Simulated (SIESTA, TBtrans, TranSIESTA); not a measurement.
# Green-function transport: Cu chain with one bond drawn out by 0.9 Å, part 3 of 4

How does Cu chain with one bond drawn out by 0.9 Å carry current as the voltage rises? The current runs along the third cell vector; the first and last atoms are layers of the leads.

SIESTA 5.4.2, TranSIESTA 5.4.2 and TBtrans 5.4.2; LDA, numerical atomic orbitals (SZP), PseudoDojo norm-conserving files converted to PSML; Green functions with half-infinite leads (the session's first sound run).

So far, transmission at the Fermi level: step 4 (T(E) at 0 V) 0.744. Also open channels of the lead: step 4 1.000.

**6. Transmission and current under bias, bias 0.2 V**

This step: LDA, numerical atomic orbitals (SZP), PseudoDojo norm-conserving files converted to PSML; open system by non-equilibrium Green functions (TBtrans 5.4.2).

The transmission is formed anew from the Hamiltonian under bias, and the current is its integral weighted by the difference of the leads' Fermi functions.

Input file TBT.fdf:

```
TS.Voltage 0.2 eV
%block TBT.k
  1 0 0 0.0
  0 1 0 0.0
  0 0 1 0.0
%endblock TBT.k
%block TBT.Contour.line
  from -2.0125 eV to 2.0125 eV
  delta 0.025 eV
  method mid-rule
%endblock TBT.Contour.line
TBT.T.Bulk true
TBT.DOS.Gf true
TBT.T.Eig 3
TBT.Elecs.Eta 0.0001 eV
TBT.DOS.A true
TBT.Current.Orb true
%include DEV.fdf
```

Started as:

```console
$ OMP_NUM_THREADS=1 mpirun -n 2 tbtrans TBT.fdf > main.tbt0.2.out
```

Log:

```text
[set-up: chosen lines alone; mixer, timer, moment and ruler lines and repeats of a warning are left out throughout]
                           *  WELCOME TO TBtrans  *
reinit: Reading from file TBT.fdf
reinit: System Label: DEV
tbt: Number of transport k-points = 1
tbt: Electronic temperature (reference)             =  300.0000 K
tbt: Voltage                                        =    0.2000 Volts
tbt:           >> Electrodes <<
tbt: >> Left
tbt:   Chemical shift                               =    0.100000 eV
tbt:   Electronic temperature                       =  300.000000 K
tbt:   Electrode self-energy imaginary Eta          =  0.1000E-03 eV
tbt: >> Right
tbt:   Chemical shift                               =   -0.100000 eV
tbt:   Electronic temperature                       =  300.000000 K
tbt:   Electrode self-energy imaginary Eta          =  0.1000E-03 eV
ts:              >> TBtrans contour <<
 Left principal cell is perfect!
 Right principal cell is perfect!
Region (4): [A]-device
  [ 5 -- 8 ]
  [ 1 -- 4 ]
  [ 5 -- 6 ]
  [ 9 -- 12 ]
  [ 7 -- 8 ]
Region (3): [TRI] device region
tbt: [memory] sum of electrode and sparse: 397.133 kB
tbt: Estimated file size of DEV.TBT.nc: 1.246 MB
[...]
Currents (ensure entire Fermi function window):
Left -> Right, V [V] / I [A]: 0.200000     V / 0.639356E-05 A
Left -> Right, V [V] / P [W]: 0.200000     V / -.687839E-06 W
```

It took 2 s on 2 MPI ranks of Arm Neoverse V1, shared host; peak memory 0.19 GiB.

Numbers from this step:

```yaml
transmission_at_the_fermi_level: 0.7857
current: 1.28e-5 A, both spins
```

One spin; bias 0.2 V. Transmission against energy, zero at the mean Fermi level:

energy (eV), transmission and a bar from the least value:
```
   -2.000       0.39 
   -1.900       0.43 #
   -1.800       0.46 #
   -1.700       0.49 ##
   -1.600       0.51 ###
   -1.500       0.54 ###
   -1.400       0.57 ####
   -1.300       0.58 ####
   -1.200       0.59 ####
   -1.100       0.59 ####
   -1.000       0.60 #####
   -0.900       0.61 #####
   -0.800       0.61 #####
   -0.700       0.70 #######
   -0.600       0.87 ##########
   -0.500       1.00 #############
   -0.400       1.12 ################
   -0.300       1.28 ###################
   -0.200       1.57 ##########################
   -0.175       1.72 #############################
   -0.125       1.75 ##############################
   -0.100       0.74 ########
    0.000       0.79 #########
    0.100       0.80 #########
    0.200       0.83 ##########
    0.300       0.86 ##########
    0.400       0.87 ###########
    0.500       0.88 ###########
    0.600       0.89 ###########
    0.700       0.90 ###########
    0.800       0.91 ############
    0.900       0.92 ############
    1.000       0.93 ############
    1.100       0.94 ############
    1.200       0.95 ############
    1.300       0.96 #############
    1.400       0.97 #############
    1.500       0.98 #############
    1.600       0.99 #############
    1.700       0.99 #############
    1.800       1.00 #############
    1.900       1.00 #############
    2.000       1.00 #############
```

The current is 12.8 μA for both spins, so I/V is 0.825 G0. TBtrans prints one spin, half of that.

**7. The open system under bias, bias 0.4 V**

This step: LDA, numerical atomic orbitals (SZP), PseudoDojo norm-conserving files converted to PSML; open system by non-equilibrium Green functions (TranSIESTA 5.4.2).

The bias moves on to 0.4 V from the last converged density.

Input file DEV.fdf:

```
SystemLabel DEV
NumberOfAtoms 12
NumberOfSpecies 1
%block ChemicalSpeciesLabel
  1 29 Cu
%endblock ChemicalSpeciesLabel
LatticeConstant 1.0 Ang
%block LatticeVectors
  9.000000 0.000000 0.000000
  0.000000 9.000000 0.000000
  0.000000 0.000000 28.500000
%endblock LatticeVectors
AtomicCoordinatesFormat Ang
%block AtomicCoordinatesAndAtomicSpecies
  4.500000 4.500000 1.150000 1
  4.500000 4.500000 3.450000 1
  4.500000 4.500000 5.750000 1
  4.500000 4.500000 8.050000 1
  4.500000 4.500000 10.350000 1
  4.500000 4.500000 12.650000 1
  4.500000 4.500000 15.850000 1
  4.500000 4.500000 18.150000 1
  4.500000 4.500000 20.450000 1
  4.500000 4.500000 22.750000 1
  4.500000 4.500000 25.050000 1
  4.500000 4.500000 27.350000 1
%endblock AtomicCoordinatesAndAtomicSpecies
XC.Functional LDA
XC.Authors PW92
PAO.BasisSize SZP
PAO.EnergyShift 0.01 Ry
PAO.SplitNorm 0.15
Mesh.Cutoff 300 Ry
ElectronicTemperature 300 K
Spin non-polarized
MaxSCFIterations 120
SCF.MustConverge true
SCF.DM.Tolerance 0.002
SCF.H.Tolerance 0.03 eV
TS.SCF.DM.Tolerance 0.0001
TS.SCF.H.Tolerance 3.675e-04 Ry
SCF.Mixer.Method Pulay
SCF.Mixer.Weight 0.1
SCF.Mixer.History 4
WriteMullikenPop 1
%block kgrid.MonkhorstPack
  1 0 0 0.0
  0 1 0 0.0
  0 0 6 0.0
%endblock kgrid.MonkhorstPack
%block TS.Elecs
  Left
  Right
%endblock TS.Elecs
%block TS.Elec.Left
  HS ELEC.TSHS
  DM-init bulk
  chemical-potential Left
  semi-inf-direction -A3
  electrode-position 1
  bulk true
  Eta 0.0001 eV
  Out-of-core true
  tbt.Out-of-core false
%endblock TS.Elec.Left
%block TS.Elec.Right
  HS ELEC.TSHS
  DM-init bulk
  chemical-potential Right
  semi-inf-direction +A3
  electrode-position end -1
  bulk true
  Eta 0.0001 eV
  Out-of-core true
  tbt.Out-of-core false
%endblock TS.Elec.Right
%block TS.ChemPots
  Left
  Right
%endblock TS.ChemPots
%block TS.ChemPot.Left
  mu V/2
  contour.eq
    begin
      C-Left
      T-Left
    end
%endblock TS.ChemPot.Left
%block TS.Contour.C-Left
  part circle
  from -130.0 eV + V/2 to -10 kT + V/2
  points 40
  method g-legendre
%endblock TS.Contour.C-Left
%block TS.Contour.T-Left
  part tail
  from prev to inf
  points 10
  method g-fermi
%endblock TS.Contour.T-Left
%block TS.ChemPot.Right
  mu -V/2
  contour.eq
    begin
      C-Right
      T-Right
    end
%endblock TS.ChemPot.Right
%block TS.Contour.C-Right
  part circle
  from -130.0 eV - V/2 to -10 kT - V/2
  points 40
  method g-legendre
%endblock TS.Contour.C-Right
%block TS.Contour.T-Right
  part tail
  from prev to inf
  points 10
  method g-fermi
%endblock TS.Contour.T-Right
TS.Elecs.Neglect.Principal true
TS.Contours.Eq.Pole 2.5 eV
%block TS.Contours.nEq
  neq
%endblock TS.Contours.nEq
%block TS.Contour.nEq.neq
  part line
  from -|V|/2 - 5 kT to |V|/2 + 5 kT
  delta 0.02 eV
  method mid-rule
%endblock TS.Contour.nEq.neq
SaveElectrostaticPotential true
DM.UseSaveDM true
SolutionMethod transiesta
TS.Voltage 0.4 eV
TS.SCF.dQ.Converge false
TS.Contours.nEq.Eta 0.005 eV
```

Started as:

```console
$ OMP_NUM_THREADS=1 mpirun -n 2 siesta DEV.fdf > main.scf0.4.out
```

Log:

```text
[...]
initatomlists: Number of atoms, orbitals, and projectors:     12   156   216
siesta: k-grid: Number of k-points = 4
ts: Voltage                                         =    0.4000 Volts
Attempting to read DM, EDM from TSDE file... Succeeded...
InitMesh: MESH = 96 x 96 x 300 = 2764800
[...]
iscf     Eharris(eV)        E_KS(eV)     FreeEng(eV)     dDmax    Ef(eV) dHmax(eV)
[...]
ts-scf:   12   -73512.768733   -73512.768019   -73512.768019  0.000437 -3.362604  0.006147
ts-q:    75.532    75.623     0.402    75.623     0.399 -0.431E-01
[...]
ts-q:    75.532    75.623     0.402    75.623     0.399 -0.429E-01
ts-scf:   15   -73512.774051   -73512.773719   -73512.773719  0.000048 -3.362604  0.001785
[...]
SCF Convergence by DM+H criterion
max |DM_out - DM_in|         :     0.0000483668
max |H_out - H_in|      (eV) :     0.0017850551
     Q(TS) - Q(dev)          :    -0.0428742323
SCF cycle converged after 15 iterations
Total charge                  [Q]  :    227.95713
Excess charge                [dQ]  : -4.28742E-02
siesta:         Total =  -61796.746181
siesta:         Fermi =      -3.362604
dhscf: Vacuum level (max, mean) =    0.230418   -0.074131 eV
Job completed
```

Wall time 12 s (2 MPI ranks); peak memory 0.65 GiB.

Electrostatic, mean over the points within 1.5 Å of the atoms' projections. The potential energy less that at 0 V, bias 0.4 V by z:

z (Å), potential energy less that at 0 V, bias 0.4 V (eV) and a bar from the least value:
```
        0      0.200 ##############################
        1      0.191 #############################
        2      0.182 #############################
        3      0.172 ############################
        4      0.163 ###########################
        5      0.155 ###########################
        6      0.147 ##########################
        7      0.141 ##########################
        8      0.138 #########################
        9      0.183 #############################
       10      0.121 ########################
       11      0.071 ####################
       12      0.110 #######################
       13      0.121 ########################
       14      0.019 ################
       15     -0.073 #########
       16     -0.128 #####
       17     -0.066 ##########
       18     -0.062 ##########
       19     -0.151 ###
       20     -0.169 ##
       21     -0.151 ###
       22     -0.149 ####
       23     -0.154 ###
       24     -0.161 ###
       25     -0.170 ##
       26     -0.179 #
       27     -0.188 #
       28     -0.197
```

The open region is not held to a fixed charge; it ends 0.043 electron under neutrality, which can shift levels. Over a third of the bias falls in the electrode layers or within 2 Å of them; a longer scattering region was not tried.

**8. Transmission and current under bias, bias 0.4 V**

This step: LDA, numerical atomic orbitals (SZP), PseudoDojo norm-conserving files converted to PSML; open system by non-equilibrium Green functions (TBtrans 5.4.2).

Edit TBT.fdf of step 6 so:

```diff
@@ -1,2 +1,2 @@
-TS.Voltage 0.2 eV
+TS.Voltage 0.4 eV
 %block TBT.k
```

Started as:

```console
$ OMP_NUM_THREADS=1 mpirun -n 2 tbtrans TBT.fdf > main.tbt0.4.out
```

Log:

```text
[set-up: chosen lines alone; mixer, timer, moment and ruler lines and repeats of a warning are left out throughout]
                           *  WELCOME TO TBtrans  *
reinit: Reading from file TBT.fdf
reinit: System Label: DEV
tbt: Number of transport k-points = 1
tbt: Electronic temperature (reference)             =  300.0000 K
tbt: Voltage                                        =    0.4000 Volts
tbt:           >> Electrodes <<
tbt: >> Left
tbt:   Chemical shift                               =    0.200000 eV
tbt:   Electronic temperature                       =  300.000000 K
[...]
tbt:   Chemical shift                               =   -0.200000 eV
tbt:   Electronic temperature                       =  300.000000 K
tbt:   Electrode self-energy imaginary Eta          =  0.1000E-03 eV
ts:              >> TBtrans contour <<
 Left principal cell is perfect!
 Right principal cell is perfect!
Region (4): [A]-device
  [ 5 -- 8 ]
  [ 1 -- 4 ]
  [ 5 -- 6 ]
  [ 9 -- 12 ]
  [ 7 -- 8 ]
Region (3): [TRI] device region
tbt: [memory] sum of electrode and sparse: 397.133 kB
tbt: Estimated file size of DEV.TBT.nc: 1.246 MB
[...]
Currents (ensure entire Fermi function window):
Left -> Right, V [V] / I [A]: 0.400000     V / 0.123303E-04 A
Left -> Right, V [V] / P [W]: 0.400000     V / -.248499E-05 W
```

Wall time 2 s (2 MPI ranks); peak memory 0.19 GiB.

One spin; bias 0.4 V. The transmission by energy, zero at the mean Fermi level:

energy (eV), transmission and a bar from the least value:
```
   -2.000       0.39 
   -1.900       0.42 #
   -1.800       0.45 ##
   -1.700       0.48 ##
   -1.600       0.50 ###
   -1.500       0.52 ####
   -1.400       0.56 #####
   -1.300       0.57 #####
   -1.200       0.58 #####
   -1.100       0.58 #####
   -1.000       0.59 #####
   -0.900       0.57 #####
   -0.800       0.61 ######
   -0.700       0.69 ########
   -0.600       0.98 ################
   -0.500       1.04 #################
   -0.400       1.16 #####################
   -0.300       1.39 ###########################
   -0.275       1.51 ##############################
   -0.225       1.49 #############################
   -0.200       0.70 ########
   -0.100       0.76 ##########
    0.000       0.78 ##########
    0.100       0.80 ###########
    0.200       0.83 ############
    0.300       0.86 ############
    0.400       0.87 #############
    0.500       0.88 #############
    0.600       0.90 ##############
    0.700       0.91 ##############
    0.800       0.91 ##############
    0.900       0.92 ##############
    1.000       0.93 ###############
    1.100       0.94 ###############
    1.200       0.95 ###############
    1.300       0.96 ###############
    1.400       0.97 ################
    1.500       0.98 ################
    1.600       0.99 ################
    1.700       0.99 ################
    1.800       1.00 ################
    1.900       1.00 ################
    2.000       1.00 ################
```

The current is 24.7 μA for both spins, so I/V is 0.796 G0. TBtrans prints one spin, half of that. By hand: Landauer's sum over the window from -0.2 to 0.2 eV: T at five even points is 0.697, 0.758, 0.776, 0.796, 0.828, Simpson's rule gives a mean of 0.775, and I ≈ 77.48 µS × 0.775 × 0.4 V = 24.0 μA, with sharp Fermi edges.

**9. Self-consistent junction under bias, bias 0.6 V**

This step: LDA, numerical atomic orbitals (SZP), PseudoDojo norm-conserving files converted to PSML; open system by non-equilibrium Green functions (TranSIESTA 5.4.2).

The bias moves on to 0.6 V from the last converged density.

Edit DEV.fdf of step 7 so:

```diff
@@ -134,3 +134,3 @@
 SolutionMethod transiesta
-TS.Voltage 0.4 eV
+TS.Voltage 0.6 eV
 TS.SCF.dQ.Converge false
```

Started as:

```console
$ OMP_NUM_THREADS=1 mpirun -n 2 siesta DEV.fdf > main.scf0.6.out
```

Log:

```text
[...]
initatomlists: Number of atoms, orbitals, and projectors:     12   156   216
siesta: k-grid: Number of k-points = 4
ts: Voltage                                         =    0.6000 Volts
Attempting to read DM, EDM from TSDE file... Succeeded...
InitMesh: MESH = 96 x 96 x 300 = 2764800
[...]
iscf     Eharris(eV)        E_KS(eV)     FreeEng(eV)     dDmax    Ef(eV) dHmax(eV)
[...]
ts-scf:   11   -73512.668224   -73512.664557   -73512.664557  0.000256 -3.362604  0.009417
ts-q:    75.533    75.623     0.403    75.623     0.399 -0.425E-01
[...]
ts-q:    75.532    75.623     0.403    75.623     0.399 -0.425E-01
ts-scf:   14   -73512.671839   -73512.671082   -73512.671082  0.000089 -3.362604  0.002794
[...]
SCF Convergence by DM+H criterion
max |DM_out - DM_in|         :     0.0000892347
max |H_out - H_in|      (eV) :     0.0027941073
     Q(TS) - Q(dev)          :    -0.0424934271
SCF cycle converged after 14 iterations
Total charge                  [Q]  :    227.95751
Excess charge                [dQ]  : -4.24934E-02
siesta:         Total =  -61796.643544
siesta:         Fermi =      -3.362604
dhscf: Vacuum level (max, mean) =    0.330416   -0.072917 eV
Job completed
```

Run time: 11 s. Hardware: 2 MPI ranks; peak memory 0.59 GiB.

Electrostatic, mean over the points within 1.5 Å of the atoms' projections. The potential energy less that at 0 V, bias 0.6 V by z:

| z (Å) | potential energy less that at 0 V, bias 0.6 V (eV) |
| --- | --- |
| 0 | 0.300 |
| 1 | 0.287 |
| 2 | 0.274 |
| 3 | 0.261 |
| 4 | 0.248 |
| 5 | 0.236 |
| 6 | 0.225 |
| 7 | 0.218 |
| 8 | 0.216 |
| 9 | 0.275 |
| 10 | 0.189 |
| 11 | 0.109 |
| 12 | 0.160 |
| 13 | 0.186 |
| 14 | 0.0302 |
| 15 | -0.115 |
| 16 | -0.204 |
| 17 | -0.108 |
| 18 | -0.118 |
| 19 | -0.229 |
| 20 | -0.254 |
| 21 | -0.230 |
| 22 | -0.227 |
| 23 | -0.234 |
| 24 | -0.244 |
| 25 | -0.256 |
| 26 | -0.269 |
| 27 | -0.282 |
| 28 | -0.295 |

The open region is not held to a fixed charge; it ends 0.043 electron under neutrality, which can shift levels. Over a third of the bias falls in the electrode layers or within 2 Å of them; a longer scattering region was not tried.

**10. Transmission and current under bias, bias 0.6 V**

This step: LDA, numerical atomic orbitals (SZP), PseudoDojo norm-conserving files converted to PSML; open system by non-equilibrium Green functions (TBtrans 5.4.2).

Edit TBT.fdf of step 8 so:

```diff
@@ -1,2 +1,2 @@
-TS.Voltage 0.4 eV
+TS.Voltage 0.6 eV
 %block TBT.k
```

Started as:

```console
$ OMP_NUM_THREADS=1 mpirun -n 2 tbtrans TBT.fdf > main.tbt0.6.out
```

Log:

```text
[set-up: chosen lines alone; mixer, timer, moment and ruler lines and repeats of a warning are left out throughout]
                           *  WELCOME TO TBtrans  *
reinit: Reading from file TBT.fdf
reinit: System Label: DEV
tbt: Number of transport k-points = 1
tbt: Electronic temperature (reference)             =  300.0000 K
tbt: Voltage                                        =    0.6000 Volts
tbt:           >> Electrodes <<
tbt: >> Left
tbt:   Chemical shift                               =    0.300000 eV
tbt:   Electronic temperature                       =  300.000000 K
[...]
tbt:   Chemical shift                               =   -0.300000 eV
tbt:   Electronic temperature                       =  300.000000 K
tbt:   Electrode self-energy imaginary Eta          =  0.1000E-03 eV
ts:              >> TBtrans contour <<
 Left principal cell is perfect!
 Right principal cell is perfect!
Region (4): [A]-device
  [ 5 -- 8 ]
  [ 1 -- 4 ]
  [ 5 -- 6 ]
  [ 9 -- 12 ]
  [ 7 -- 8 ]
Region (3): [TRI] device region
tbt: [memory] sum of electrode and sparse: 397.133 kB
tbt: Estimated file size of DEV.TBT.nc: 1.246 MB
[...]
Currents (ensure entire Fermi function window):
Left -> Right, V [V] / I [A]: 0.600000     V / 0.182146E-04 A
Left -> Right, V [V] / P [W]: 0.600000     V / -.539671E-05 W
```

Elapsed: 2 s, on 2 MPI ranks; peak memory 0.19 GiB.

One spin; bias 0.6 V. Table of transmission by energy, zero at the mean Fermi level:

energy (eV), transmission and a bar from the least value:
```
   -2.000       0.38 
   -1.900       0.41 #
   -1.800       0.44 ##
   -1.700       0.47 ###
   -1.600       0.49 ###
   -1.500       0.51 ####
   -1.400       0.53 ####
   -1.300       0.59 #######
   -1.200       0.56 ######
   -1.100       0.57 ######
   -1.000       0.54 #####
   -0.900       0.56 #####
   -0.800       0.61 #######
   -0.700       0.72 ###########
   -0.600       0.88 ###############
   -0.500       1.17 ########################
   -0.400       1.26 ###########################
   -0.375       1.35 ##############################
   -0.325       1.28 ############################
   -0.300       0.70 ##########
   -0.200       0.75 ###########
   -0.100       0.75 ###########
    0.000       0.75 ###########
    0.100       0.78 ############
    0.200       0.82 ##############
    0.300       0.85 ###############
    0.400       0.87 ###############
    0.500       0.89 ################
    0.600       0.90 ################
    0.700       0.91 ################
    0.800       0.92 ################
    0.900       0.92 #################
    1.000       0.93 #################
    1.100       0.94 #################
    1.200       0.95 ##################
    1.300       0.96 ##################
    1.400       0.97 ##################
    1.500       0.98 ##################
    1.600       0.99 ###################
    1.700       0.99 ###################
    1.800       1.00 ###################
    1.900       1.00 ###################
    2.000       1.00 ###################
```

The current is 36.4 μA for both spins, so I/V is 0.784 G0. TBtrans prints one spin, half of that.

[end of part 3 of 4]

[Logs are printed without paths, hosts, clocks, repeated set-up lines and the standing remarks that a program may print on its own settings, such as how far it seeks lower states.]

[Hosts, paths, dates, database ids (printed as entryN), source tags and the programs' standing remarks are cut or masked in the printed files.]

[The hand estimate by Mott's formula is printed only where it lies within 25 % of the full integral.]
